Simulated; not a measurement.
# 1T-CrSe2 monolayer: dipole of the cell against applied field, fitted and tested on a withheld row

System: 1T-CrSe2 monolayer, 2 Se and 1 Cr in the cell. Cell as run: a = 3.430, b = 3.430, c = 21.158 Å, angles 90.0, 90.0, 120.0°, 3 atoms. From the study “1T-CrSe2 monolayer in a perpendicular field”.

Method: plane-wave DFT, PBE+U-D3(BJ), built-in PAW (set soft_1); response to a field along the normal, atoms held; PAW set soft_1. The program's warnings: dispersion switch in reach, filled band counts differ across k points and stability check not made. There is no gap over 0.03 eV, with or without the field. Spin-orbit coupling is left out.

The table, with one value held back:

| applied field (V/Å) | dipole of the cell (e·Å) |
| --- | --- |
| -0.25 | -0.0761 |
| -0.03 | -0.0091 |
| 0 | 0.0000 |
| 0.03 | 0.0091 |
| 0.15 | ? |
| 0.25 | 0.0761 |

Choose a law, fit it, and give the withheld dipole of the cell (applied field = 0.15 V/Å).

**Law.** In a weak field the induced dipole is proportional to the field, so the points should lie on a straight line whose intercept is the permanent dipole. In symbols, p = c0 + c1 F, with dipole of the cell in e·Å.

**Fit.** Least squares on 5 rows: the means are 0 for F and 0 for the value; the sums about the means are Sxx = 0.1268 and Sxy = 0.038596. So c1 = Sxy/Sxx = 0.304385 and c0 = 0 − c1 × 0 = 0.

| applied field (V/Å) | computed | fit | computed − fit |
| --- | --- | --- | --- |
| -0.25 | -0.0761 | -0.07610 | 0.00000 |
| -0.03 | -0.0091 | -0.00913 | 0.00003 |
| 0 | 0.0000 | 0.00000 | 0.00000 |
| 0.03 | 0.0091 | 0.00913 | -0.00003 |
| 0.25 | 0.0761 | 0.07610 | 0.00000 |

The slope, 0.304 e Å²/V, is the response of the cell; times 14.40 eV Å it is a polarisability volume α of 4.38 Å³. Over the cell's area of 10.19 Å², 4πα/A = 5.41 Å, which in a slab model is d (1 − 1/ε).

**Prediction.** At applied field = 0.15 V/Å the law predicts 0.04566 e·Å. The computed value is 0.0457 e·Å, within one unit of its last digit of the prediction. The row lies between fitted rows, so this is an interpolation. The miss is of the size of the rounding of the printed values.

Wall times in the study that this comes from, which may hold more runs than are used here (PBE+U-D3(BJ), spin-polarised, CrSe2, 3 atoms, k-mesh 18×18×1, cutoff 420 eV), all on 4 threads of Arm Neoverse V1, shared host:

| run | runs | wall time |
| --- | --- | --- |
| SCF, bands and DOS | 2 | 33 s each |
| SCF and bands | 4 | 27 to 28 s each |

[Hosts, paths, dates, database ids (printed as entryN), source tags and the programs' standing remarks are cut or masked in the printed files.]

[Maps of the electrostatic potential energy from the program leave out the sawtooth potential of an applied field or a dipole correction, so their vacuum need not be flat; planar profiles and work functions include it.]
